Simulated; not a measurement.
# Au(100) / 1 layer Pd(100) / Au(100): conductance against the energy step

Wanted: the least effort in the energy step that serves for the transmission of Au(100) / 1 layer Pd(100) / Au(100).

Program: an electronic-structure code. Level of theory: plane-wave DFT, PBE, PAW files; ballistic transport by layer matching (Landauer), zero bias. Results are calculated unless marked as measured.

This is a report of a sequence of runs, with most program output left out.

## (1) The structure

The cell holds 10 atoms: 9 Au and 1 Pd. Its edges and angles: a = 2.884 Å, b = 2.884 Å, c = 20.121 Å, α = 90.0°, β = 90.0°, γ = 90.0°. It derives from Au and Pd. Regions: lead, 9 atoms (9 Au); films, 1 atom (1 Pd). The structure is stacked along c, and the current runs across the ab planes.

## (2) Rung 1

This rung of a ladder sets the energy step to 0.038 eV. Energies from -0.27 to 0.27 eV in steps of 0.038 eV cover the slope of the Fermi function at 300 K, so the program can form a conductance.

File input.yaml:

```yaml
crystal:
  lattice:
    - [2.8837582304, 0.0, 0.0]
    - [0.0, 2.8837582304, 0.0]
    - [0.0, 0.0, 20.1214358085]
  atoms:
    - { symbol: Au, position: [0.0, 0.0, 0.0506704646] }
    - { symbol: Au, position: [0.5, 0.5, 0.1520113937] }
    - { symbol: Au, position: [0.0, 0.0, 0.2533523228] }
    - { symbol: Au, position: [0.5, 0.5, 0.3546932519] }
    - { symbol: Pd, position: [0.0, 0.0, 0.4493295354] }
    - { symbol: Au, position: [0.5, 0.5, 0.543965819] }
    - { symbol: Au, position: [0.0, 0.0, 0.6453067481] }
    - { symbol: Au, position: [0.5, 0.5, 0.7466476772] }
    - { symbol: Au, position: [0.0, 0.0, 0.8479886063] }
    - { symbol: Au, position: [0.5, 0.5, 0.9493295354] }
kpoints:
  mp_grid: { grid: [11, 11, 2] }
hamiltonian:
  xc: pbe
scf:
  occupations: { method: fermi_dirac, width: 0.1 }
output:
  transmission:
    leads: [[0, 1]]
    kmesh: [16, 16]
    e_range: [-0.27, 0.27]
    de: 0.038
```

On the command line:

```console
> dft run input.yaml --threads 4 --pin off --max-ram 8192MiB --backend cpu --events-out ev --progress --plain --runs-dir out
```

Run time: 35 s. Hardware: 4 threads of Arm Neoverse V1, shared host; peak memory 0.94 GiB; 2.2 min of CPU time.

Numbers from this step:

* free energy: -125316.8517 eV
* energy at zero smearing: -125316.8024 eV
* Fermi energy: 20.66 eV
* cell area: 8.316 Å²
* step of the lead's potential: 6.2 meV
* ballistic conductance of the lead: 8.76e14 S/m²
* estimated errors of the lead's conductance: 0, 8.9, 0.3 % (band edges, k-mesh, distance from neutral)
* lead conductance per cell: 0.9402 G₀
* conductance of the junction: 7.66e14 S/m²
* junction conductance per cell: 0.8218 G₀
* estimated errors of the junction's conductance: 0, 0, 6.3, 0.4, 0.8 % (energy step, band edges, k-mesh, leads' steps, distance from neutral)
* area resistance that the stack adds (contact term taken off, spin by spin): 0.1645 fΩ m²

Per spin. Table of transmission, zone mean by energy, zero at the Fermi level:

| energy (eV) | transmission, zone mean |
| --- | --- |
| -0.270 | 0.730 |
| -0.232 | 0.727 |
| -0.194 | 0.740 |
| -0.156 | 0.767 |
| -0.118 | 0.786 |
| -0.080 | 0.800 |
| -0.042 | 0.812 |
| -0.004 | 0.822 |
| 0.034 | 0.831 |
| 0.072 | 0.839 |
| 0.110 | 0.846 |
| 0.148 | 0.853 |
| 0.186 | 0.859 |
| 0.224 | 0.865 |
| 0.262 | 0.870 |

Per spin. The open channels, zone mean, lead by energy, zero at the Fermi level:

| energy (eV) | open channels, zone mean, lead |
| --- | --- |
| -0.270 | 0.863 |
| -0.232 | 0.863 |
| -0.194 | 0.895 |
| -0.156 | 0.910 |
| -0.118 | 0.910 |
| -0.080 | 0.910 |
| -0.042 | 0.941 |
| -0.004 | 0.941 |
| 0.034 | 0.941 |
| 0.072 | 0.941 |
| 0.110 | 0.973 |
| 0.148 | 0.973 |
| 0.186 | 0.973 |
| 0.224 | 0.973 |
| 0.262 | 0.973 |

Transmission over k1 and k2. At -0.0040 eV from the Fermi level (the log's summary may quote the solved energy on the other side of it).

Ten even steps from '_' (0.000) to '@' (1.000):
```
__++%%%%##**++@@@@@@++**##%%%%++
__%%@@@@@@@@@@@@@@@@@@@@@@@@@@%%
__%%@@@@@@@@@@@@@@@@@@@@@@@@@@%%
__##@@@@@@@@@@@@@@@@@@@@@@@@@@##
__**@@@@@@@@@@@@@@@@@@@@@@@@@@**
__++@@@@@@@@@@@@@@@@@@@@@@@@@@++
__@@@@@@@@@@@@@@@@@@@@@@@@@@@@@@
__@@@@@@@@@@@@@@@@@@@@@@@@@@@@@@
__@@@@@@@@@@@@@@@@@@@@@@@@@@@@@@
__++@@@@@@@@@@@@@@@@@@@@@@@@@@++
__**@@@@@@@@@@@@@@@@@@@@@@@@@@**
__##@@@@@@@@@@@@@@@@@@@@@@@@@@##
__%%@@@@@@@@@@@@@@@@@@@@@@@@@@%%
__%%@@@@@@@@@@@@@@@@@@@@@@@@@@%%
__++%%%%##**++@@@@@@++**##%%%%++
________________________________
```
Columns: k1 (b1) from -0.5 to 0.438; rows upwards: k2 (b2) from -0.5 to 0.438.

The lead's potential steps by 6.2 meV from period to period, small in itself. The program estimates the junction's conductance to 6.3 % from the k-mesh, 0.8 % from the leads' distance from neutral and 0.4 % from their steps.

By hand: 1/G − 1/G_lead = 1/0.7657 − 1/0.8760 = 0.164 fΩ m² with G in 10¹⁵ S/m².

## (3) Rung 2

This rung of a ladder sets the energy step to 0.026 eV.

Edit input.yaml of step 2 so:

```diff
@@ -27,2 +27,2 @@
     e_range: [-0.27, 0.27]
-    de: 0.038
+    de: 0.026
```

Run time: 40 s. Hardware: 4 threads; peak memory 0.94 GiB; 2.4 min of CPU time.

The conductance of the junction is 7.7e14 S/m², 0.0078 % under the 7.7e14 S/m² of the last finished run, within the error estimates, leads' steps apart, of 6.3 and 6.3 %.

## (4) Rung 3

This rung of a ladder sets the energy step to 0.013 eV.

Edit input.yaml of step 3 so:

```diff
@@ -27,2 +27,2 @@
     e_range: [-0.27, 0.27]
-    de: 0.026
+    de: 0.013
```

The job ended after 56 s (4 threads; peak memory 0.94 GiB).

Per spin. Table of transmission, zone mean by energy, zero at the Fermi level:

| energy (eV) | transmission, zone mean |
| --- | --- |
| -0.270 | 0.730 |
| -0.257 | 0.730 |
| -0.231 | 0.727 |
| -0.218 | 0.727 |
| -0.192 | 0.742 |
| -0.179 | 0.751 |
| -0.166 | 0.760 |
| -0.140 | 0.775 |
| -0.127 | 0.782 |
| -0.101 | 0.792 |
| -0.088 | 0.797 |
| -0.062 | 0.806 |
| -0.049 | 0.810 |
| -0.036 | 0.813 |
| -0.010 | 0.820 |
| 0.003 | 0.824 |
| 0.029 | 0.830 |
| 0.042 | 0.832 |
| 0.055 | 0.835 |
| 0.081 | 0.840 |
| 0.094 | 0.843 |
| 0.120 | 0.848 |
| 0.133 | 0.850 |
| 0.159 | 0.855 |
| 0.172 | 0.857 |
| 0.185 | 0.859 |
| 0.211 | 0.863 |
| 0.224 | 0.865 |
| 0.250 | 0.868 |
| 0.263 | 0.870 |

The conductance of the junction is 7.7e14 S/m², 0 % under the 7.7e14 S/m² of the last finished run, within the error estimates, leads' steps apart, of 6.3 and 6.3 %.

## (5) Rung 4

This rung of a ladder sets the energy step to 0.0065 eV.

Edit input.yaml of step 4 so:

```diff
@@ -27,2 +27,2 @@
     e_range: [-0.27, 0.27]
-    de: 0.013
+    de: 0.0065
```

Run time: 84 s. Hardware: 4 threads; peak memory 0.94 GiB; 5.5 min of CPU time.

The conductance of the junction is 7.7e14 S/m², 0 % under the 7.7e14 S/m² of the last finished run, within the error estimates, leads' steps apart, of 6.3 and 6.3 %.

## (6) All levels side by side

Times are for 4 threads of Arm Neoverse V1, shared host. The series side by side:

| no. | rung (eV) | conductance of the junction (S/m²) | area resistance that the stack adds (contact term taken off, spin by spin) (fΩ m²) | time | memory (GiB) |
| --- | --- | --- | --- | --- | --- |
| 1 | 0.0065 | 7.66e14 | 0.1645 | 84 s | 0.94 |
| 2 | 0.013 | 7.66e14 | 0.1645 | 56 s | 0.94 |
| 3 | 0.026 | 7.66e14 | 0.1645 | 40 s | 0.94 |
| 4 | 0.038 | 7.66e14 | 0.1645 | 35 s | 0.94 |

The runs together. Table of transmission, zone mean by energy, zero at the Fermi level:

| energy (eV) | 0.0065 | 0.013 | 0.026 | 0.038 |
| --- | --- | --- | --- | --- |
| -0.25050 | 0.729 | 0.729 | 0.729 | 0.728 |
| -0.22450 | 0.726 | 0.727 | 0.727 | 0.729 |
| -0.19850 | 0.737 | 0.737 | 0.738 | 0.739 |
| -0.17250 | 0.756 | 0.756 | 0.756 | 0.755 |
| -0.15300 | 0.768 | 0.768 | 0.768 | 0.768 |
| -0.12700 | 0.782 | 0.782 | 0.781 | 0.781 |
| -0.10100 | 0.792 | 0.792 | 0.792 | 0.792 |
| -0.07500 | 0.801 | 0.801 | 0.801 | 0.801 |
| -0.04900 | 0.810 | 0.810 | 0.810 | 0.809 |
| -0.02300 | 0.817 | 0.817 | 0.817 | 0.817 |
| 0.00300 | 0.824 | 0.824 | 0.823 | 0.823 |
| 0.02250 | 0.828 | 0.828 | 0.828 | 0.828 |
| 0.04850 | 0.834 | 0.834 | 0.834 | 0.834 |
| 0.07450 | 0.839 | 0.839 | 0.839 | 0.839 |
| 0.10050 | 0.844 | 0.844 | 0.844 | 0.844 |
| 0.12650 | 0.849 | 0.849 | 0.849 | 0.849 |
| 0.15250 | 0.854 | 0.854 | 0.854 | 0.854 |
| 0.17200 | 0.857 | 0.857 | 0.857 | 0.857 |
| 0.19800 | 0.861 | 0.861 | 0.861 | 0.861 |
| 0.22400 | 0.865 | 0.865 | 0.865 | 0.865 |
| 0.25000 | 0.868 | 0.868 | 0.868 | 0.868 |

## (7) Results

- conductance, energy step 0.038: 0.7657×10¹⁵ S/m²
- conductance, energy step 0.026: 0.7656×10¹⁵ S/m²
- conductance, energy step 0.013: 0.7656×10¹⁵ S/m²
- conductance, energy step 0.0065: 0.7656×10¹⁵ S/m²

What this shows: Over the ladder the conductance spans 0.0078 %. Distance from the last rung (0.0065, 84 s): 0.038: 0.0078 % in 35 s; 0.026: 0 % in 40 s; 0.013: 0 % in 56 s. From 0.038 on, every rung lies within 2 % of the last, at 41 % of its time. The area resistance, a difference of two terms and so more sensitive, spans 0.164 to 0.164 fΩ m² over the rungs at advised settings. The last rung is a reference, not a proven limit, and errors from the settings that all rungs share don't show in this ladder. Spin-orbit coupling is left out, which matters for Au. Pd(100) is stretched by 4.8 % in plane to fit Au(100).

[Logs are printed without paths, hosts, clocks, repeated set-up lines and the standing remarks that a program may print on its own settings, such as how far it seeks lower states.]

[Hosts, paths, dates, database ids (printed as entryN), source tags and the programs' standing remarks are cut or masked in the printed files.]
